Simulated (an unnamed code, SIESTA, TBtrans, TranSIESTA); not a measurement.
# Green-function transport: two Ni(111) faces with their outer planes 3.3 Å apart

Aim: how much does the transmission of two Ni(111) faces with their outer planes 3.3 Å apart hang on the level of theory, and what does each level cost? The current runs along the third cell vector; the first and last atoms are layers of the leads.

Calculated with SIESTA 5.4.2, TranSIESTA 5.4.2, TBtrans 5.4.2 and the unnamed code; PBE, numerical atomic orbitals (DZP), PseudoDojo norm-conserving files converted to PSML; other levels are named step by step, in the first sound run; inputs show where later runs differ.

**1. The starting structure**

The cell holds 18 atoms: 18 Ni. Its edges and angles: a = 2.489 Å, b = 2.489 Å, c = 37.849 Å, α = 90.0°, β = 90.0°, γ = 60.0°. Regions: left electrode layer, 6 atoms (6 Ni); scattering region, 6 atoms (6 Ni); right electrode layer, 6 atoms (6 Ni). The structure's axis is c.

Coordinates:

```
Ni
1.0
     2.48902    0.00000    0.00000
     1.24451    2.15555    0.00000
     0.00000    0.00000   37.84864
Ni
18
Direct
  0.00000 0.00000 0.02685
  0.33333 0.33333 0.08054
  0.66667 0.66667 0.13424
  0.00000 0.00000 0.18793
  0.33333 0.33333 0.24163
  0.66667 0.66667 0.29532
  0.00000 0.00000 0.34902
  0.33333 0.33333 0.40271
  0.66667 0.66667 0.45641
  0.00000 0.00000 0.54359
  0.33333 0.33333 0.59729
  0.66667 0.66667 0.65098
  0.00000 0.00000 0.70468
  0.33333 0.33333 0.75837
  0.66667 0.66667 0.81207
  0.00000 0.00000 0.86576
  0.33333 0.33333 0.91946
  0.66667 0.66667 0.97315
```

**2. One principal layer of the lead**

First the electrode alone: a periodic run of one principal layer, saved for the self-energies. Its Fermi level is the reference for all that follows.

Input file ELEC.fdf:

```
SystemLabel ELEC
NumberOfAtoms 6
NumberOfSpecies 1
%block ChemicalSpeciesLabel
  1 28 Ni
%endblock ChemicalSpeciesLabel
LatticeConstant 1.0 Ang
%block LatticeVectors
  2.489016 0.000000 0.000000
  1.244508 2.155551 0.000000
  0.000000 0.000000 12.193638
%endblock LatticeVectors
AtomicCoordinatesFormat Ang
%block AtomicCoordinatesAndAtomicSpecies
  0.000000 0.000000 1.016136 1
  1.244508 0.718517 3.048409 1
  2.489016 1.437034 5.080682 1
  0.000000 0.000000 7.112955 1
  1.244508 0.718517 9.145228 1
  2.489016 1.437034 11.177501 1
%endblock AtomicCoordinatesAndAtomicSpecies
%block DM.InitSpin
  1 0.70
  2 0.70
  3 0.70
  4 0.70
  5 0.70
  6 0.70
%endblock DM.InitSpin
XC.Functional GGA
XC.Authors PBE
PAO.BasisSize DZP
PAO.EnergyShift 0.01 Ry
PAO.SplitNorm 0.15
Mesh.Cutoff 300 Ry
ElectronicTemperature 300 K
Spin polarized
MaxSCFIterations 200
SCF.MustConverge true
SCF.DM.Tolerance 0.0001
SCF.H.Tolerance 0.001 eV
SCF.Mixer.Method Pulay
SCF.Mixer.Weight 0.05
SCF.Mixer.History 10
WriteMullikenPop 1
%block kgrid.MonkhorstPack
  10 0 0 0.0
  0 10 0 0.0
  0 0 8 0.0
%endblock kgrid.MonkhorstPack
Diag.ParallelOverK true
TS.HS.Save true
TS.DE.Save true
```

Launch:

```console
$ OMP_NUM_THREADS=1 mpirun -n 4 siesta ELEC.fdf > dzp.lead.out
```

The log of the run:

```text
[set-up: chosen lines alone; mixer, timer, moment and ruler lines and repeats of a warning are left out throughout]
                           *  WELCOME TO SIESTA  *
reinit: Reading from file ELEC.fdf
reinit: System Label: ELEC
Semicore shell(s) with  8 electrons included in the valence for Ni
%block PAO.Basis                 # Define Basis set
# WARNING: This information might be incomplete!
Ni                    5                    # Species label, number of l-shells
 n=3   0   1                         # n, l, Nzeta
   2.208
   1.000
 n=4   0   2                         # n, l, Nzeta
   6.167      4.453
   1.000      1.000
 n=3   1   1                         # n, l, Nzeta
   2.442
   1.000
 n=4   1   1                         # n, l, Nzeta
   6.167
   1.000
 n=3   2   2                         # n, l, Nzeta
   3.774      2.322
   1.000      1.000
%endblock PAO.Basis
siesta: System type = bulk
initatomlists: Number of atoms, orbitals, and projectors:      6   114   108
redata: Spin configuration                          = collinear
redata: Mesh Cutoff                                 =   300.0000 Ry
redata: Max. number of SCF Iter                     =      200
Total number of electrons:   108.000000
siesta: k-grid: Number of k-points = 449
Attempting to read DM from file... Failed...
InitMesh: MESH = 24 x 24 x 128 = 73728
InitMesh: Mesh cutoff (required, used) =   300.000   304.548 Ry
[...]
iscf     Eharris(eV)        E_KS(eV)     FreeEng(eV)     dDmax    Ef(eV) dHmax(eV)
   scf:    1   -27324.730783   -27365.051158   -27365.072495  0.735784 -0.935571 13.517261
   scf:    2   -27377.979139   -27371.724708   -27371.746431  0.105620 -1.374324 11.348470
   scf:    3   -27391.198028   -27387.161372   -27387.187017  0.440985 -3.643233  0.229629
   scf:    4   -27387.175530   -27387.174292   -27387.199496  0.014086 -3.572361  0.379170
   scf:    5   -27387.222342   -27387.198037   -27387.222267  0.027364 -3.573180  0.052376
   scf:    6   -27387.198123   -27387.198149   -27387.222235  0.003064 -3.564340  0.082584
   scf:    7   -27387.202215   -27387.200147   -27387.223770  0.004161 -3.568168  0.040487
   scf:    8   -27387.200877   -27387.200511   -27387.223995  0.001436 -3.569666  0.023558
   scf:    9   -27387.200639   -27387.200577   -27387.224034  0.000329 -3.569561  0.032987
   scf:   10   -27387.201326   -27387.200936   -27387.224192  0.002466 -3.568435  0.006622
   scf:   11   -27387.200929   -27387.200933   -27387.224189  0.000056 -3.568829  0.008401
   scf:   12   -27387.200990   -27387.200963   -27387.224196  0.000164 -3.565088  0.001035
   scf:   13   -27387.200962   -27387.200963   -27387.224196  0.000007 -3.565223  0.000827
SCF Convergence by DM+H criterion
max |DM_out - DM_in|         :     0.0000072003
max |H_out - H_in|      (eV) :     0.0008267425
SCF cycle converged after 13 iterations
[...]
siesta: E_KS(eV) =           -27387.2010
[...]
Max    0.001575    constrained
[...]
siesta: Final energy (eV):
siesta:  Band Struct. =   -4056.767865
siesta:       Kinetic =   12938.374037
siesta:       Hartree =    7640.334099
siesta:         Edftu =       0.000000
siesta:       Eso     =       0.000000
siesta:    Ext. field =       0.000000
siesta:         Exch. =   -3319.936181
siesta:         Corr. =    -180.632832
siesta:     Bulk bias =       0.000000
siesta:   Exch.-corr. =   -3500.569013
siesta:  Ion-electron =  -28648.548114
siesta:       Ion-ion =  -15816.791971
siesta:       Ekinion =       0.000000
siesta: D3 dispersion =       0.000000
siesta:         Total =  -27387.200963
siesta:         Fermi =      -3.565223
[...]
WARNING: BASIS_ENTHALPY and BASIS_HARRIS_ENTHALPY files are deprecated. They will be removed in future releases.
[...]
Mulliken Atomic Populations:
Atom #   charge [q] valence [e]      Sz [e]  Species
     1     0.000004   17.999996    0.695861  Ni
     2    -0.000012   18.000012    0.695829  Ni
     3     0.000009   17.999991    0.695865  Ni
     4     0.000009   17.999991    0.695866  Ni
     5    -0.000012   18.000012    0.695829  Ni
     6     0.000003   17.999997    0.695860  Ni
-------------------------------------------
 Total     0.000000                4.175109
[...]
Job completed
Job completed
```

Wall time 39 s (4 MPI ranks of Arm Neoverse V1, shared host); peak memory 0.75 GiB.

Numbers from this step:

```yaml
free_energy: -27387.2242 eV
fermi_energy: -3.565 eV
orbitals: 114
largest_coupling_past_the_next_principal_layer: 0 eV
```

SIESTA lists orbital radii in bohr. The longest on the lead's atoms, 6.17 bohr, is 3.26 Å, so two such orbitals overlap up to 6.53 Å; the nearest atoms of layers two apart are 14.30 Å apart. The projectors of the pseudopotentials let the Hamiltonian reach a little farther than the overlap.

A principal layer may touch only the next one. The stored Hamiltonian has no element past the next layer.

**3. The junction at zero bias, case PBE, DZP**

This step: PBE, numerical atomic orbitals (DZP), PseudoDojo norm-conserving files converted to PSML; open system by non-equilibrium Green functions (TranSIESTA 5.4.2).

The scattering region is made self-consistent with the leads attached; the density comes from a contour in the complex plane, and the charge is free to flow in or out.

Input file DEV.fdf:

```
SystemLabel DEV
NumberOfAtoms 18
NumberOfSpecies 1
%block ChemicalSpeciesLabel
  1 28 Ni
%endblock ChemicalSpeciesLabel
LatticeConstant 1.0 Ang
%block LatticeVectors
  2.489016 0.000000 0.000000
  1.244508 2.155551 0.000000
  0.000000 0.000000 37.848640
%endblock LatticeVectors
AtomicCoordinatesFormat Ang
%block AtomicCoordinatesAndAtomicSpecies
  0.000000 0.000000 1.016136 1
  1.244508 0.718517 3.048409 1
  2.489016 1.437034 5.080682 1
  0.000000 0.000000 7.112955 1
  1.244508 0.718517 9.145228 1
  2.489016 1.437034 11.177501 1
  0.000000 0.000000 13.209774 1
  1.244508 0.718517 15.242047 1
  2.489016 1.437034 17.274320 1
  0.000000 0.000000 20.574320 1
  1.244508 0.718517 22.606593 1
  2.489016 1.437034 24.638866 1
  0.000000 0.000000 26.671139 1
  1.244508 0.718517 28.703412 1
  2.489016 1.437034 30.735685 1
  0.000000 0.000000 32.767958 1
  1.244508 0.718517 34.800231 1
  2.489016 1.437034 36.832504 1
%endblock AtomicCoordinatesAndAtomicSpecies
%block DM.InitSpin
  1 0.70
  2 0.70
  3 0.70
  4 0.70
  5 0.70
  6 0.70
  7 0.70
  8 0.70
  9 0.70
  10 0.70
  11 0.70
  12 0.70
  13 0.70
  14 0.70
  15 0.70
  16 0.70
  17 0.70
  18 0.70
%endblock DM.InitSpin
XC.Functional GGA
XC.Authors PBE
PAO.BasisSize DZP
PAO.EnergyShift 0.01 Ry
PAO.SplitNorm 0.15
Mesh.Cutoff 300 Ry
ElectronicTemperature 300 K
Spin polarized
MaxSCFIterations 200
SCF.MustConverge true
SCF.DM.Tolerance 0.002
SCF.H.Tolerance 0.03 eV
TS.SCF.DM.Tolerance 0.0001
TS.SCF.H.Tolerance 2.205e-04 Ry
SCF.Mixer.Method Pulay
SCF.Mixer.Weight 0.05
SCF.Mixer.History 10
WriteMullikenPop 1
%block kgrid.MonkhorstPack
  10 0 0 0.0
  0 10 0 0.0
  0 0 2 0.0
%endblock kgrid.MonkhorstPack
%block TS.Elecs
  Left
  Right
%endblock TS.Elecs
%block TS.Elec.Left
  HS ELEC.TSHS
  DM-init bulk
  chemical-potential Left
  semi-inf-direction -A3
  electrode-position 1
  bulk true
  Eta 0.0001 eV
  Out-of-core true
  tbt.Out-of-core false
%endblock TS.Elec.Left
%block TS.Elec.Right
  HS ELEC.TSHS
  DM-init bulk
  chemical-potential Right
  semi-inf-direction +A3
  electrode-position end -1
  bulk true
  Eta 0.0001 eV
  Out-of-core true
  tbt.Out-of-core false
%endblock TS.Elec.Right
%block TS.ChemPots
  Left
  Right
%endblock TS.ChemPots
%block TS.ChemPot.Left
  mu V/2
  contour.eq
    begin
      C-Left
      T-Left
    end
%endblock TS.ChemPot.Left
%block TS.Contour.C-Left
  part circle
  from -130.0 eV + V/2 to -10 kT + V/2
  points 40
  method g-legendre
%endblock TS.Contour.C-Left
%block TS.Contour.T-Left
  part tail
  from prev to inf
  points 10
  method g-fermi
%endblock TS.Contour.T-Left
%block TS.ChemPot.Right
  mu -V/2
  contour.eq
    begin
      C-Right
      T-Right
    end
%endblock TS.ChemPot.Right
%block TS.Contour.C-Right
  part circle
  from -130.0 eV - V/2 to -10 kT - V/2
  points 40
  method g-legendre
%endblock TS.Contour.C-Right
%block TS.Contour.T-Right
  part tail
  from prev to inf
  points 10
  method g-fermi
%endblock TS.Contour.T-Right
TS.Elecs.Neglect.Principal true
TS.Contours.Eq.Pole 2.5 eV
%block TS.Contours.nEq
  neq
%endblock TS.Contours.nEq
%block TS.Contour.nEq.neq
  part line
  from -|V|/2 - 5 kT to |V|/2 + 5 kT
  delta 0.02 eV
  method mid-rule
%endblock TS.Contour.nEq.neq
Diag.ParallelOverK true
SaveElectrostaticPotential true
DM.UseSaveDM true
SolutionMethod transiesta
TS.Voltage 0 eV
TS.SCF.dQ.Converge false
TS.Contours.nEq.Eta 0.005 eV
```

Launch:

```console
$ OMP_NUM_THREADS=1 mpirun -n 4 siesta DEV.fdf > dzp.scf0.out
```

The log of the run:

```text
[set-up: chosen lines alone; mixer, timer, moment and ruler lines and repeats of a warning are left out throughout]
                           *  WELCOME TO SIESTA  *
reinit: Reading from file DEV.fdf
reinit: System Label: DEV
Semicore shell(s) with  8 electrons included in the valence for Ni
# WARNING: This information might be incomplete!
siesta: System type = bulk
initatomlists: Number of atoms, orbitals, and projectors:     18   342   324
redata: Spin configuration                          = collinear
redata: Mesh Cutoff                                 =   300.0000 Ry
redata: Max. number of SCF Iter                     =      200
Total number of electrons:   324.000000
siesta: k-grid: Number of k-points = 116
Electrode: Left has very few k-points in the semi-infinite direction, at least 20 is recommended.
ts: Voltage                                         =    0.0000 Volts
ts: Electronic temperature                          =  300.000000 K
ts: Solution method                                 =    BTD
ts:           >> Electrodes <<
ts: >> Left
ts:   Semi-infinite direction for electrode         = negative wrt. E3
ts:   Chemical shift                                =    0.000000 eV
ts:   Electronic temperature                        =  300.000000 K
ts:   Bulk H, S in electrode region                 =    T
ts: >> Right
ts:   Semi-infinite direction for electrode         = positive wrt. E3
ts:   Chemical shift                                =    0.000000 eV
ts:   Electronic temperature                        =  300.000000 K
ts:   Bulk H, S in electrode region                 =    T
ts:            >> Residual contour <<
ts:    Number of poles                              =   16
ts:          >> Equilibrium contour <<
 Left principal cell is perfect!
 Right principal cell is perfect!
Attempting to read DM, EDM from TSDE file... Failed...
Attempting to read DM from file... Failed...
transiesta: Initialization run using siesta
InitMesh: MESH = 24 x 24 x 400 = 230400
InitMesh: Mesh cutoff (required, used) =   300.000   308.689 Ry
[...]
iscf     Eharris(eV)        E_KS(eV)     FreeEng(eV)     dDmax    Ef(eV) dHmax(eV)
   scf:    1   -81866.574914   -82057.326106   -82057.383445  0.891061 -0.966923114.589079
   scf:    2   -11163.848740   -59009.407154   -59009.449576  0.945874  1.867233**********
   scf:    3   -89782.686789   -79737.614747   -79737.704914  0.577523 -1.263394**********
   scf:    4   -81788.572539   -82088.519693   -82088.578780  0.474205 -1.514571 64.855073
   scf:    5   -82089.198094   -82088.882143   -82088.941097  0.002389 -1.526141 61.896177
   scf:    6   -79198.051163   -81143.140420   -81143.202404  0.350926 -3.717449689.281615
   scf:    7   -82442.658661   -81952.225341   -81952.289220  0.128807 -4.301541324.809183
   scf:    8   -82209.652168   -82106.611287   -82106.683783  0.037844 -4.239992165.144765
   scf:    9   -82120.032602   -82113.816361   -82113.889702  0.017860 -4.285348152.689539
   scf:   10   -82120.757125   -82117.419217   -82117.492745  0.003393 -4.284276146.681224
   scf:   11   -81721.265887   -82056.385205   -82056.467155  0.160081 -4.180387231.006778
   scf:   12   -81750.184586   -81930.525982   -81930.595154  0.083597 -4.179775329.172187
[... 64 further cycles ...]
ts-scf:   20   -99328.229053   -99328.228326   -99328.228326  0.000172 -4.286141  0.019950
ts-q:         D        E1        C1        E2        C2         dQ    Qup-Qdn
ts-q:   107.894   107.898     0.104   107.898     0.104 -0.131E-03  0.127E+02
ts-scf:   21   -99328.229269   -99328.228792   -99328.228792  0.000121 -4.286141  0.018267
ts-q:   107.894   107.898     0.104   107.898     0.104 -0.119E-03  0.127E+02
ts-scf:   22   -99328.230643   -99328.229714   -99328.229714  0.000042 -4.286141  0.016215
ts-q:   107.894   107.898     0.104   107.898     0.104  0.480E-04  0.127E+02
ts-scf:   23   -99328.244897   -99328.237247   -99328.237247  0.000184 -4.286141  0.005520
ts-q:   107.895   107.898     0.104   107.898     0.104  0.602E-04  0.127E+02
ts-scf:   24   -99328.239240   -99328.238239   -99328.238239  0.000046 -4.286141  0.003383
ts-q:   107.895   107.898     0.104   107.898     0.104  0.668E-04  0.127E+02
ts-scf:   25   -99328.236161   -99328.237198   -99328.237198  0.000049 -4.286141  0.004072
ts-q:   107.895   107.898     0.104   107.898     0.104  0.651E-04  0.127E+02
ts-scf:   26   -99328.227146   -99328.232171   -99328.232171  0.000465 -4.286141  0.007014
ts-q:   107.895   107.898     0.104   107.898     0.104  0.118E-03  0.127E+02
ts-scf:   27   -99328.235464   -99328.233799   -99328.233799  0.000168 -4.286141  0.004615
ts-q:   107.895   107.898     0.104   107.898     0.104  0.641E-04  0.127E+02
ts-scf:   28   -99328.222477   -99328.228156   -99328.228156  0.000388 -4.286141  0.004237
ts-q:   107.895   107.898     0.104   107.898     0.104  0.123E-03  0.127E+02
ts-scf:   29   -99328.233603   -99328.230858   -99328.230858  0.000288 -4.286141  0.003978
ts-q:   107.895   107.898     0.104   107.898     0.104  0.706E-04  0.127E+02
ts-scf:   30   -99328.230125   -99328.230510   -99328.230510  0.000136 -4.286141  0.002037
ts-q:   107.895   107.898     0.104   107.898     0.104  0.687E-04  0.127E+02
ts-scf:   31   -99328.234007   -99328.232259   -99328.232259  0.000045 -4.286141  0.001676
SCF Convergence by DM+H criterion
max |DM_out - DM_in|         :     0.0000452940
max |H_out - H_in|      (eV) :     0.0016759465
     Q(TS) - Q(dev)          :     0.0000687329
SCF cycle converged after 31 iterations
[...]
siesta: E_KS(eV) =           -82160.2316
[...]
Max    0.421251    constrained
[...]
Max    0.421251    constrained
[...]
transiesta: Charge distribution, target =    324.00000
Total charge                  [Q]  :    168.34930    155.65077    324.00007
Device                        [D]  :     56.11290     51.78176
Left                          [E1] :    56.02999     51.86799
Left                 / device [C1] :     0.05943      0.04428
Right                         [E2] :    56.02999     51.86799
Right                / device [C2] :     0.05943      0.04428
Other                         [O]  :      0.05757      0.04445
Excess charge                [dQ]  :  6.87329E-05
[...]
siesta: Final energy (eV):
siesta:  Band Struct. =  -12395.124603
siesta:       Kinetic =   38819.559879
siesta:       Hartree =   29288.125108
siesta:         Edftu =       0.000000
siesta:       Eso     =       0.000000
siesta:    Ext. field =       0.000000
siesta:         Exch. =   -9959.065018
siesta:         Corr. =    -541.248774
siesta:     Bulk bias =       0.000000
siesta:   Exch.-corr. =  -10500.313791
siesta:  Ion-electron =  -98911.152903
siesta:       Ion-ion =  -40856.449907
siesta:       Ekinion =       0.000000
siesta: D3 dispersion =       0.000000
siesta:         Total =  -82160.231615
ts:         E-dN  =       0.000000
ts:     Band Stru =   -4116.877897
ts:       Kinetic =   12945.803400
ts:      Ion-elec =  -90205.397069
ts:         Total =  -99328.232259
siesta:         Fermi =      -4.286141
siesta: Atomic forces (eV/Ang):
siesta:      1   -0.000000    0.000000    0.005044
siesta:      2    0.000000   -0.000000   -0.005372
siesta:      3    0.000000    0.000000   -0.001328
siesta:      4    0.000000    0.000000   -0.003285
siesta:      5    0.000002    0.000001   -0.000742
siesta:      6    0.000014    0.000009    0.166627
siesta:      7   -0.000001   -0.000001   -0.007162
siesta:      8   -0.000032   -0.000018    0.205731
siesta:      9   -0.000045   -0.000026    0.421251
siesta:     10    0.000045    0.000026   -0.421145
siesta:     11    0.000032    0.000018   -0.205661
siesta:     12    0.000001    0.000001    0.007217
siesta:     13   -0.000014   -0.000009   -0.166676
siesta:     14   -0.000002   -0.000001    0.000715
siesta:     15   -0.000000   -0.000000    0.003246
siesta:     16   -0.000000   -0.000000    0.001289
siesta:     17   -0.000000   -0.000000    0.005333
siesta:     18    0.000000    0.000000   -0.005084
siesta: ----------------------------------------
siesta:    Tot    0.000000   -0.000000   -0.000000
[...]
WARNING: BASIS_ENTHALPY and BASIS_HARRIS_ENTHALPY files are deprecated. They will be removed in future releases.
[...]
Mulliken Atomic Populations:
Atom #   charge [q] valence [e]      Sz [e]  Species
     1     0.000004   17.999996    0.695861  Ni
     2    -0.000012   18.000012    0.695829  Ni
     3     0.000009   17.999991    0.695865  Ni
     4     0.000009   17.999991    0.695866  Ni
     5    -0.000003   18.000003    0.695812  Ni
     6    -0.000852   18.000852    0.696894  Ni
     7    -0.002695   18.002695    0.694906  Ni
     8    -0.062926   18.062926    0.728807  Ni
     9     0.066436   17.933564    0.749430  Ni
    10     0.066440   17.933560    0.749432  Ni
    11    -0.062928   18.062928    0.728805  Ni
    12    -0.002701   18.002701    0.694901  Ni
    13    -0.000854   18.000854    0.696894  Ni
    14    -0.000003   18.000003    0.695812  Ni
    15     0.000009   17.999991    0.695865  Ni
    16     0.000009   17.999991    0.695866  Ni
    17    -0.000012   18.000012    0.695829  Ni
    18     0.000003   17.999997    0.695860  Ni
-------------------------------------------
 Total    -0.000069               12.698533
[...]
Job completed
Job completed
```

It took 18 min on 4 MPI ranks; peak memory 0.96 GiB.

This step gave:

```
orbitals                         : 342
excess charge of the open region : 6.87e-5 e
```

Mulliken moment by atom:

```csv
atom,Mulliken moment (μB)
Ni1,0.696
Ni2,0.696
Ni3,0.696
Ni4,0.696
Ni5,0.696
Ni6,0.697
Ni7,0.695
Ni8,0.729
Ni9,0.749
Ni10,0.749
Ni11,0.729
Ni12,0.695
Ni13,0.697
Ni14,0.696
Ni15,0.696
Ni16,0.696
Ni17,0.696
Ni18,0.696
```

The open region is not held to a fixed charge; it ends 6.9e-5 electron over neutrality, which is small.

(Part 1 of 5 ends here.)

[Logs are printed without paths, hosts, clocks, repeated set-up lines and the standing remarks that a program may print on its own settings, such as how far it seeks lower states.]

[Hosts, paths, dates, database ids (printed as entryN), source tags and the programs' standing remarks are cut or masked in the printed files.]

[The hand estimate by Mott's formula is printed only where it lies within 25 % of the full integral.]
